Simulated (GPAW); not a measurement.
# Pt chain with a Zn atom bridging one bond: current against bias, fitted and tested on a withheld row

System: Pt chain with a Zn atom bridging one bond, 14 Pt and 1 Zn in the cell. Cell as run: a = 9.000, b = 9.000, c = 33.800 Å, angles 90.0, 90.0, 90.0°, 15 atoms. From the study “Ballistic transport through a Pt chain with a Zn atom bridging one bond, cheap and dear”.

Method: GPAW LCAO, PAW setups; Landauer transmission from Green's functions with principal layers (ASE), zero bias; GPAW LCAO, PAW setups; Landauer transmission from Green's functions with principal layers (ASE), zero bias (GPAW 26.7.0). Settings shared by all rows: DZP basis, PBE, grid spacing 0.2 Å, smearing width 0.1 eV, energies (-3, 3, 0.075) eV, broadening 0.0001 eV, 1×1×3 SCF mesh, 10 k-points along the leads, period 12 Å, temperature 200 K. The geometry was built from estimated bond lengths and not relaxed, so the numbers describe this model structure. The run had no spin polarisation, so a magnetic state, which chains and small molecules with open shells often have, wasn't tested. Spin-orbit coupling is left out, which matters for the heavy atoms here. The currents use the zero-bias T(E) throughout, which holds only while the bias is small against the distance to the nearest feature.

Current through one cell, from the zero-bias transmission. not self-consistent under bias; the bias window is split evenly.

Results; the value marked ? is withheld:

```tsv
bias (V)	current (μA)
0.1	25.1
0.2	50.1
0.5	122.7
1	?
1.5	335.6
2	431.3
```

Q: What current should the row at bias = 1 V hold? Fit a suitable law to the other rows.

**Law.** With a transmission fixed at zero bias and a window split evenly, the current is odd in the bias: the first term is the conductance and the next ones follow the change of the transmission across the window. In symbols, I = c1 V + c3 V³ + c5 V⁵, with current in μA.

**Fit.** Least squares on 5 rows gives c1 = 249.499, c3 = -15.304 and c5 = 1.7105.

```tsv
bias (V)	computed	fit	computed − fit
0.1	25.1	24.93	0.17
0.2	50.1	49.78	0.32
0.5	122.7	122.89	-0.19
1.5	335.6	335.59	0.01
2	431.3	431.30	0.00
```

In this fit the linear term is a conductance of 3.22 G₀ (G₀ = 77.48 μS).

**Prediction.** At bias = 1 V the law predicts 235.91 μA. The computed value is 234.0 μA, 1.91 below the prediction (0.8 % of it). The row lies between fitted rows, so this is an interpolation. The miss is 10 times the rms residual of the fit, 0.18.

Run time: 85 s on 1 thread of AMD EPYC 9R45 (Zen 5), shared host (GPAW, transmission, PBE, LCAO, ZnPt14, 15 atoms, k-mesh 1×1×3, basis dzp, transverse mesh 1×1).

[Logs are printed without paths, hosts, clocks, repeated set-up lines and the standing remarks that a program may print on its own settings, such as how far it seeks lower states.]

[Hosts, paths, dates, database ids (printed as entryN), source tags and the programs' standing remarks are cut or masked in the printed files.]
